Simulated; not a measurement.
# Cl on Ti(0001): change of the work function, part 3 of 5

How does Cl on the hcp site change the work function of Ti(0001) as the layer fills?

Plane-wave DFT, PBE-D3(BJ), built-in PAW (the session's first sound run).

So far, work function, upper face (eV): step 2 (the clean slab) 4.37; step 3 (37 atoms, coverage 0.111 ML, cell 3x3) 4.26.

### Step 4. Adsorbate added, k-mesh 6×6×1, coverage 0.25 ML

System of this step: Cl/Ti(0001). The cell holds 17 atoms: 16 Ti and 1 Cl. Its edges and angles: a = 5.900 Å, b = 5.900 Å, c = 26.975 Å, α = 90.0°, β = 90.0°, γ = 60.0°. Vacuum lies along c.

Another coverage, to see how the dipoles act on each other as their distance changes.

Input file input.yaml:

```yaml
crystal:
  lattice:
    - [5.9, 0.0, 0.0]
    - [2.95, 5.1095498824, 0.0]
    - [0.0, 0.0, 26.9745333409]
  atoms:
    - { symbol: Ti, position: [0.3333333333, 0.3333333333, 0.3336480334] }
    - { symbol: Ti, position: [0.0, 0.0, 0.4204817876] }
    - { symbol: Ti, position: [0.3333333333, 0.3333333333, 0.506814835] }
    - { symbol: Ti, position: [0.0, 0.0, 0.5862629869] }
    - { symbol: Ti, position: [0.3333333333, 0.8333333333, 0.3336480334] }
    - { symbol: Ti, position: [0.0, 0.5, 0.4204817876] }
    - { symbol: Ti, position: [0.3333333333, 0.8333333333, 0.506814835] }
    - { symbol: Ti, position: [0.0, 0.5, 0.5862629869] }
    - { symbol: Ti, position: [0.8333333333, 0.3333333333, 0.3336480334] }
    - { symbol: Ti, position: [0.5, 0.0, 0.4204817876] }
    - { symbol: Ti, position: [0.8333333333, 0.3333333333, 0.506814835] }
    - { symbol: Ti, position: [0.5, 0.0, 0.5862629869] }
    - { symbol: Ti, position: [0.8333333333, 0.8333333333, 0.3336480334] }
    - { symbol: Ti, position: [0.5, 0.5, 0.4204817876] }
    - { symbol: Ti, position: [0.8333333333, 0.8333333333, 0.506814835] }
    - { symbol: Ti, position: [0.5, 0.5, 0.5862629869] }
    - { symbol: Cl, position: [0.3333333333, 0.3333333333, 0.6663519666] }
kpoints:
  mp_grid: { grid: [6, 6, 1] }
hamiltonian:
  xc: pbe
  dispersion: d3bj
scf:
  occupations: { method: fermi_dirac, width: 0.1 }
  convergence: { dr2_threshold: 1.0e-08 }
efield:
  axis: 3
  dipole_correction: true
  ramp_position: 0.97
  ramp_width: 0.06
relax:
  f_tol: 0.02
  max_steps: 60
  constraints: [{ sites: [0, 1, 4, 5, 8, 9, 12, 13] }]
output:
  bader: true
  dos: { projected: true, e_range: [-8, 4] }
  write_potential: true
  write_density: true
  volumetric_format: npy
  elf: true
```

Launch:

```bash
dft run input.yaml --threads 4 --pin off --max-ram 12288MiB --backend cpu --events-out ev --progress --plain --runs-dir out
```

Numbers of over 12 decimals in the logs are rounded to 6 here.

Log:

```text
[...]
Crystal: 17 atoms, lattice volume = 813.184 Å³
Basis set: ecut = 420 eV, 15775 PW (Γ), exchange–correlation on 80×80×384 points (8 copies of the dense FFT grid, shifted against one another)
Bands: 120, of which v1, the nominal top of the filled ones, is band 100 counted from 1 (99 counted from 0)
Symmetry: 6 space group operations
[...]
k-points: 7 of 36 (time reversal used)
[...]
SCF iter   1: F=—  HF=-41077.484607 eV  |F-HF|=—  |Δ(HF+E_count)|=         —  Δρ=5.33e-3  dr2=2.43e0  ethr=1.77e-3  p=-0.021 e·Å  D=-4.58e-3 V/Å  ΔV_dip=0.12 eV  dr2_dipole=7.31e-1  V_vac-E_F(+/−)=4.17/4.04 eV  ⟨swp⟩=9.1  Hψ=3914  notcnv=0
[...]
SCF iter  10: F=-41077.448623 eV  HF=-41077.448623 eV  |F-HF|=1.20e-8  |Δ(HF+E_count)|=   6.35e-8  Δρ=5.52e-7  dr2=2.99e-9  ethr=5.03e-12  p=-0.033 e·Å  D=-7.36e-3 V/Å  ΔV_dip=0.20 eV  dr2_dipole=1.17e-11  V_vac-E_F(+/−)=4.62/4.42 eV  ⟨swp⟩=12.7  Hψ=7342  notcnv=0
SCF 1 converged in 10 iterations: F = -41077.448623 eV  dr2 = 2.99e-9
[...]
relax step   1: F+E_penalty+E_count = -41077.44862350 eV  Δ(F+E_penalty+E_count) = +0.000e0 eV  max|allowed force component| = 1.570e0 eV/Å  Δτ_max = 0.0000 Å  (10 SCF iters, accepted)
[...]
SCF iter   1: F=—  HF=-41077.914599 eV  |F-HF|=—  |Δ(HF+E_count)|=         —  Δρ=6.57e-3  dr2=1.64e0  ethr=5.46e-4  p=-0.033 e·Å  D=-7.36e-3 V/Å  ΔV_dip=0.20 eV  dr2_dipole=1.39e-1  V_vac-E_F(+/−)=4.62/4.42 eV  ⟨swp⟩=2.7  Hψ=2728  notcnv=0
[...]
eigensolver tolerance schedule calibrated: the retry pair's looser diagonalisation under-reported the residual by θ = 0.34 (0.45/decade); ethr = c·dr2/N_el runs at the constant in force after the calibration composes with the one it found (an armed cap, an earlier calibration), c = 5.0e-3
[...]
SCF iter   2: F=—  HF=-41077.822710 eV  |F-HF|=—  |Δ(HF+E_count)|=   9.19e-2  Δρ=3.18e-3  dr2=2.40e-1  ethr=4.14e-5  p=0.016 e·Å  D=3.65e-3 V/Å  ΔV_dip=-0.10 eV  dr2_dipole=7.61e-3  V_vac-E_F(+/−)=4.32/4.42 eV  ⟨swp⟩=3.7  Hψ=2022  notcnv=0
[...]
SCF iter  10: F=-41077.806301 eV  HF=-41077.806301 eV  |F-HF|=4.15e-9  |Δ(HF+E_count)|=   5.81e-8  Δρ=5.61e-7  dr2=8.04e-9  ethr=1.00e-12  p=0.025 e·Å  D=5.47e-3 V/Å  ΔV_dip=-0.15 eV  dr2_dipole=1.72e-9  V_vac-E_F(+/−)=4.27/4.42 eV  ⟨swp⟩=8.7  Hψ=6732  notcnv=0
SCF 2 converged in 10 iterations: F = -41077.806301 eV  dr2 = 8.04e-9
[...]
relax step   2: F+E_penalty+E_count = -41077.80630099 eV  Δ(F+E_penalty+E_count) = -3.577e-1 eV  max|allowed force component| = 6.068e-1 eV/Å  Δτ_max = 0.1948 Å  (10 SCF iters, accepted)
[...]
SCF iter  10: F=-41077.855341 eV  HF=-41077.855341 eV  |F-HF|=7.37e-9  |Δ(HF+E_count)|=   4.11e-8  Δρ=5.54e-7  dr2=5.55e-9  ethr=5.03e-12  p=0.053 e·Å  D=1.18e-2 V/Å  ΔV_dip=-0.32 eV  dr2_dipole=3.33e-10  V_vac-E_F(+/−)=4.11/4.42 eV  ⟨swp⟩=11.3  Hψ=5899  notcnv=0
SCF 3 converged in 10 iterations: F = -41077.855341 eV  dr2 = 5.55e-9
relax step   3: F+E_penalty+E_count = -41077.85534130 eV  Δ(F+E_penalty+E_count) = -4.904e-2 eV  max|allowed force component| = 3.485e-1 eV/Å  Δτ_max = 0.1367 Å  (10 SCF iters, accepted)
[...]
relax step   4: F+E_penalty+E_count = -41077.86625994 eV  Δ(F+E_penalty+E_count) = -1.092e-2 eV  max|allowed force component| = 3.406e-2 eV/Å  Δτ_max = 0.0547 Å  (8 SCF iters, accepted)
SCF iter   1: F=—  HF=-41077.866539 eV  |F-HF|=—  |Δ(HF+E_count)|=         —  Δρ=3.87e-4  dr2=4.38e-3  ethr=1.48e-5  p=0.046 e·Å  D=1.03e-2 V/Å  ΔV_dip=-0.28 eV  dr2_dipole=1.70e-4  V_vac-E_F(+/−)=4.15/4.42 eV  ⟨swp⟩=2.0  Hψ=1233  notcnv=0
[...]
SCF iter   7: F=-41077.866520 eV  HF=-41077.866520 eV  |F-HF|=1.38e-8  |Δ(HF+E_count)|=   2.08e-8  Δρ=5.71e-7  dr2=4.77e-9  ethr=5.03e-12  p=0.045 e·Å  D=1.00e-2 V/Å  ΔV_dip=-0.27 eV  dr2_dipole=4.43e-10  V_vac-E_F(+/−)=4.15/4.42 eV  ⟨swp⟩=10.0  Hψ=6437  notcnv=0
SCF 5 converged in 7 iterations: F = -41077.866520 eV  dr2 = 4.77e-9
relax step   5: F+E_penalty+E_count = -41077.86652003 eV  Δ(F+E_penalty+E_count) = -2.601e-4 eV  max|allowed force component| = 1.313e-2 eV/Å  Δτ_max = 0.0046 Å  (7 SCF iters, accepted)
[...]
SCF converged after 7 iterations
Free energy (F): -41077.866520 eV
[...]
Internal energy: -41076.872111 eV  (E = F + TS)
E sigma→0 (E₀):  -41077.369315 eV
Entropy (-TS):   -0.994410 eV (-58.495 meV/atom)
Fermi energy:    2.135586 eV
Dipole field:    D = 0.010039 V/Å  (p = 0.045115 e·Å, saw-weighted, corrected)
Work function:   Φ+ = 4.1526 eV   Φ− = 4.4234 eV
[...]
--- Forces (eV/Å), atoms counted from 1 ---
  atom   1  Ti    -0.00000000     0.00000000     0.73515991
  atom   2  Ti     0.00000000    -0.00000000    -0.88801571
  atom   3  Ti    -0.00000000     0.00000000     0.00512515
  atom   4  Ti    -0.00000000    -0.00000000     0.00149082
  atom   5  Ti    -0.02956731     0.01707069     0.70422664
  atom   6  Ti     0.07092365    -0.04094779    -0.65311597
  atom   7  Ti    -0.00294394     0.00169969    -0.00129726
  atom   8  Ti     0.01137443    -0.00656703     0.00107345
  atom   9  Ti     0.00000000    -0.03414139     0.70422664
  atom  10  Ti    -0.00000000     0.08189558    -0.65311597
  atom  11  Ti    -0.00000000    -0.00339937    -0.00129726
  atom  12  Ti     0.00000000     0.01313406     0.00107345
  atom  13  Ti     0.02956731     0.01707069     0.70422664
  atom  14  Ti    -0.07092365    -0.04094779    -0.65311597
  atom  15  Ti     0.00294394     0.00169969    -0.00129726
  atom  16  Ti    -0.01137443    -0.00656703     0.00107345
  atom  17  Cl    -0.00000000    -0.00000000    -0.00642596
  max |Σ_I F_I| component: 5.23e-6 eV/Å
--- Band table (eV; the first three rows and the last of 7) ---
  k-point 0: bands = [... 96 lower, 2.2956, 2.4088, 2.5548, 2.6507, 2.6507, 2.6812, 2.6812, 2.8102, ... 16 higher]
  k-point 1: bands = [... 96 lower, 2.2792, 2.3213, 2.4114, 2.4521, 2.5316, 2.5369, 2.6127, 2.6222, ... 16 higher]
  k-point 2: bands = [... 96 lower, 2.0604, 2.1066, 2.1524, 2.1770, 2.2044, 2.3037, 2.3393, 2.3445, ... 16 higher]
  k-point 6: bands = [... 96 lower, 1.7668, 1.7729, 1.7911, 1.7947, 1.8544, 1.9944, 2.0890, 2.1774, ... 16 higher]
--- Relaxed structure (5 steps of the walk, 5 accepted, 0 SCFs on fresh bases) ---
  F+E_penalty+E_count = -41077.86652003 eV   max|allowed force component| = 1.313e-2 eV/Å
  atoms:
    - { symbol: Ti, position: [0.333333, 0.333333, 0.3336480334] }
[...]
- { symbol: Ti, position: [0.333333, 0.333333, 0.510067] }
    - { symbol: Ti, position: [1.6970727318946497e-17, 1.5038972917388585e-17, 0.579671] }
    - { symbol: Ti, position: [0.333333, 0.833333, 0.3336480334] }
    - { symbol: Ti, position: [2.7755575615628914e-17, 0.500000, 0.4204817876] }
    - { symbol: Ti, position: [0.340614, 0.829693, 0.505437] }
    - { symbol: Ti, position: [-0.010206, 0.505103, 0.589744] }
    - { symbol: Ti, position: [0.833333, 0.333333, 0.3336480334] }
    - { symbol: Ti, position: [0.5, 1.632680918509386e-17, 0.4204817876] }
    - { symbol: Ti, position: [0.829693, 0.340614, 0.505437] }
    - { symbol: Ti, position: [0.505103, -0.010206, 0.589744] }
    - { symbol: Ti, position: [0.833333, 0.833333, 0.3336480334] }
    - { symbol: Ti, position: [0.500000, 0.500000, 0.4204817876] }
    - { symbol: Ti, position: [0.829693, 0.829693, 0.505437] }
    - { symbol: Ti, position: [0.505103, 0.505103, 0.589744] }
    - { symbol: Cl, position: [0.333333, 0.333333, 0.656199] }
--- Bader charges: 17 sites ---
  site symbol  charge [e]  shift [e] shared [e]
     0     Ti     -0.0567     0.0000    -0.0652
     1     Ti      0.0661     0.0000     0.0661
     2     Ti      0.2392     0.0000     0.2386
     3     Ti     -0.1111     0.0000    -0.1111
     4     Ti     -0.0586     0.0000    -0.0586
     5     Ti      0.0584     0.0000     0.0571
     6     Ti      0.0761     0.0000     0.0761
     7     Ti      0.1426     0.0001     0.1426
     8     Ti     -0.0586     0.0000    -0.0586
     9     Ti      0.0583     0.0000     0.0571
    10     Ti      0.0761     0.0000     0.0761
    11     Ti      0.1426     0.0001     0.1426
    12     Ti     -0.0586     0.0000    -0.0586
    13     Ti      0.0588     0.0000     0.0575
    14     Ti      0.0761     0.0000     0.0761
    15     Ti      0.1426     0.0001     0.1426
    16     Cl     -0.7807     0.0002    -0.7807
  maxima off the nuclei: 1, with 0.0128 electrons
  on the straight line to a nucleus their density falls by 3.2e-6 of itself; PAW files or a low cutoff
  can make one that falls by little (a run on other files and one at a higher cutoff tell): if they did, read the shared
  charge, to which what the maxima have on the atom's side is counted
  estimated error of the sums over rays = 6.4e-4 e
```

The job ended after 2.5 min (4 threads of Arm Neoverse V1, shared host; peak memory 2.4 GiB; 9.8 min of CPU time).

Step by step:

| step | energy less that of the first step (eV) | largest force component (eV/Å) |
| --- | --- | --- |
| 1 | 0.0000 | 1.5697 |
| 2 | -0.3577 | 0.6068 |
| 3 | -0.4067 | 0.3485 |
| 4 | -0.4176 | 0.0341 |
| 5 | -0.4179 | 0.0131 |

Forces are held to the 6 operations that the run works with; a distortion that breaks them can't arise in this run.

The atoms that moved most (Å):

| atom | dx | dy | dz | length |
| --- | --- | --- | --- | --- |
| Cl17 | 0.000 | 0.000 | -0.274 | 0.274 |
| Ti4 | 0.000 | 0.000 | -0.178 | 0.178 |
| Ti8 | -0.045 | 0.026 | 0.094 | 0.107 |
| Ti12 | 0.000 | -0.052 | 0.094 | 0.107 |
| Ti16 | 0.045 | 0.026 | 0.094 | 0.107 |
| Ti3 | 0.000 | 0.000 | 0.088 | 0.088 |
| Ti15 | -0.032 | -0.019 | -0.037 | 0.053 |
| Ti11 | 0.000 | 0.037 | -0.037 | 0.053 |

The relaxed structure:

```xyz
17
Lattice="5.9000 0.0000 0.0000 2.9500 5.1095 0.0000 0.0000 0.0000 26.9745" Properties=species:S:1:pos:R:3
Ti    2.9500    1.7032    9.0000
Ti    0.0000    0.0000   11.3423
Ti    2.9500    1.7032   13.7588
Ti    0.0000    0.0000   15.6364
Ti    4.4250    4.2580    9.0000
Ti    1.4750    2.5548   11.3423
Ti    4.4572    4.2394   13.6339
Ti    1.4298    2.5809   15.9081
Ti    5.9000    1.7032    9.0000
Ti    2.9500    0.0000   11.3423
Ti    5.9000    1.7404   13.6339
Ti    2.9500   -0.0522   15.9081
Ti    7.3750    4.2580    9.0000
Ti    4.4250    2.5548   11.3423
Ti    7.3428    4.2394   13.6339
Ti    4.4702    2.5809   15.9081
Cl    2.9500    1.7032   17.7007
```

This step gave:

```
energy at zero smearing        : -41077.3693 eV
work function, upper face      : 4.153 eV
work function, lower face      : 4.423 eV
dipole along the normal        : 0.04511 e·Å
step between the vacuum levels : -0.2708 eV
```

The density of states has structure finer than the step of the table below, so its rows give means over 0.25 eV, whole bins alone (the curve runs from -8 to 0.78 eV). Peaks (eV: height): -1.230: 51.5, -0.780: 47.2, -0.690: 56.3, 0.150: 45.7, 0.210: 43.3, 0.300: 42.4, 0.450: 49.6.

Table of density of states by energy, zero at the Fermi level; means over each step:

| energy (eV) | density of states (states/eV a cell) |
| --- | --- |
| -6.25 | 0 |
| -6.00 | 2.54 |
| -5.75 | 4.65 |
| -5.50 | 13.0 |
| -5.25 | 1.27 |
| -5.00 | 1.32 |
| -4.75 | 1.29 |
| -4.50 | 2.52 |
| -4.25 | 2.45 |
| -4.00 | 2.89 |
| -3.75 | 3.81 |
| -3.50 | 2.91 |
| -3.25 | 4.26 |
| -3.00 | 5.09 |
| -2.75 | 9.95 |
| -2.50 | 6.96 |
| -2.25 | 15.8 |
| -2.00 | 17.4 |
| -1.75 | 21.0 |
| -1.50 | 16.8 |
| -1.25 | 21.8 |
| -1.00 | 19.1 |
| -0.75 | 37.7 |
| -0.50 | 12.6 |
| -0.25 | 23.8 |
| 0.00 | 32.7 |
| 0.25 | 35.5 |
| 0.50 | 31.8 |

Projected DOS per atom over height of the atomic layer and energy from the Fermi level. Layers: Ti4 Ti4 Ti4 Ti4 Cl from below.

Values in states/eV, 22 rows by 5 columns, each cell a mean:
```
2.5 1.7 1.5 1.7 0.1
2.7 1.6 1.4 2.2 0.1
2.2 1.0 0.9 1.8 0.1
1.6 1.8 1.4 1.5 0.1
1.4 1.0 1.1 1.4 0.1
1.0 1.2 1.3 1.1 0.1
1.1 1.4 1.6 1.2 0.2
0.8 1.2 1.2 0.8 0.1
0.3 0.5 0.6 0.4 0.1
0.4 0.4 0.4 0.3 0.1
0.3 0.2 0.2 0.2 0.1
0.2 0.3 0.3 0.1 0.1
0.2 0.2 0.2 0.1 0.1
0.1 0.2 0.1 0.0 0.1
0.0 0.1 0.1 0.0 0.2
0.0 0.1 0.1 0.4 8.5
0.0 0.0 0.1 0.2 3.5
0.0 0.0 0.0 0.0 0.2
0.0 0.0 0.0 0.0 0.0
0.0 0.0 0.0 0.0 0.0
0.0 0.0 0.0 0.0 0.0
0.0 0.0 0.0 0.0 0.0
```
Columns: height of the atomic layer (Å) from 9 to 17.7 (not evenly spaced); rows upwards: energy from the Fermi level (eV) from -7.96 to 0.745.

ELF in the ca plane at fractional y = 0.333, with atoms of Ti and Cl within 0.2 Å of it. It is the smooth field of the valence electrons, not physical close to the nuclei.

Ten even steps from '0' (0.00) to '9' (0.88), each cell a mean:
```
55213322232145422432222110000000000000000000
45524766652464552566555421000000000000000000
13624887762551462687776531000000000000000000
56524655552365642565444321000000000000000000
44223321232134312322111100000000000000000000
12233112113311234212210011000000000000000000
23452123114532344212211244421000000000000000
11233112113311123211103788863100000000000000
55223322233135521332127999986310000000000000
45524766652264562464258868997410000000000000
13624887762362263475359736998420000000000000
56524655553265552454248978997410000000000000
44223321233124422331126999985310000000000000
12233112113321123212102688753100000000000000
23452123114532355212210233321000000000000000
11233112123211124212210000000000000000000000
```
Columns run along c (16.0 Å, from fractional 0.33 to 0.92 of the cell), rows up along a (5.9 Å). Atoms in or near the plane, at fractional coordinates: Ti at (0.33, 0.33), Ti at (0.51, 0.33), Ti at (0.33, 0.83), Ti at (0.51, 0.83), Cl at (0.66, 0.33).

Electrostatic potential energy in the ca plane at fractional y = 0.333, with atoms of Ti and Cl within 0.2 Å of it. With pseudopotentials it is smooth inside the atoms' cores, unlike the true potential.

Ten even steps from '0' (-36 eV) to '9' (6 eV), each cell a mean:
```
22588888888632368888889999999999999999999999
00268999998400037899999999999999999999999999
00158999997300027999999999999999999999999999
00268998998410037898899999999999999999999999
33688887888743468887789999999999999999999999
77898765688887889875678999999999999999999999
88998754689988899865578999999999999999999999
77888866789887788876678888999999999999999999
22588888888742257888887523699999999999999999
00268999998510016899886000289999999999999999
00168999998500015899985000179999999999999999
00268998998620026898886100389999999999999999
33688887888853358888788644799999999999999999
77898765689987788876678888999999999999999999
88998754689988899865578999999999999999999999
77888866788877789876678999999999999999999999
```
Columns run along c (16.0 Å, from fractional 0.33 to 0.92 of the cell; values clipped at the 3rd and 97th percentile), rows up along a (5.9 Å). Atoms in or near the plane, at fractional coordinates: Ti at (0.33, 0.33), Ti at (0.51, 0.33), Ti at (0.33, 0.83), Ti at (0.51, 0.83), Cl at (0.66, 0.33).

Valence density in the ca plane at fractional y = 0.333, with atoms of Ti and Cl within 0.2 Å of it. It is the smooth field of the valence electrons, not physical close to the nuclei.

Ten steps, logarithmic in the rise over the least value, from '0' (0.00 × 1e0 e/Å³) to '9' (9.68 × 1e0 e/Å³), each cell a mean:
```
66422222222356632222221000000000000000000000
99732222222589863222211000000000000000000000
99742222222699973222211000000000000000000000
98632222222589853222211000000000000000000000
65322222222356532223221000000000000000000000
22222233322222222233321100000000000000000000
22222244322222222234321111100000000000000000
32222233322222222223322333210000000000000000
66422222222246642222223555421000000000000000
99732222222479973222235656531000000000000000
99742222222489984222235635641000000000000000
98632222222378863222234666531000000000000000
65322222222245542222223455420000000000000000
22222233322222222233322333210000000000000000
22222244322222222234321111000000000000000000
32222233322222222233321000000000000000000000
```
Columns run along c (16.0 Å, from fractional 0.33 to 0.92 of the cell), rows up along a (5.9 Å). Atoms in or near the plane, at fractional coordinates: Ti at (0.33, 0.33), Ti at (0.51, 0.33), Ti at (0.33, 0.83), Ti at (0.51, 0.83), Cl at (0.66, 0.33).

The relaxation took 5 steps and lowered the energy by 0.42 eV; the largest force on the free atoms ends at 0.013 eV/Å.

By hand: a sheet of dipoles makes a step −p/(ε₀A) in the electron's potential. With e/ε₀ = 180.95 V·Å, p = 0.04511 e·Å and A = 30.15 Å², that is −180.95 × (0.04511) / 30.15 = -0.271 eV, and the two vacuum levels of the run differ by -0.271 eV.

The covered face has 4.15 eV, -0.22 eV against the clean one; the bare back face has moved by -0.00 eV, a measure of how thin the slab is.

(Continued in part 4 of 5.)

[Logs are printed without paths, hosts, clocks, repeated set-up lines and the standing remarks that a program may print on its own settings, such as how far it seeks lower states.]

[Hosts, paths, dates, database ids (printed as entryN), source tags and the programs' standing remarks are cut or masked in the printed files.]

[Maps of the electrostatic potential energy from the program leave out the sawtooth potential of an applied field or a dipole correction, so their vacuum need not be flat; planar profiles and work functions include it.]

[The density of states shown here was stored with 400 of the rows of the run's finer table, so its peaks can read low, often by over a quarter, or be missed, and its means over a window can be off by a tenth or more.]
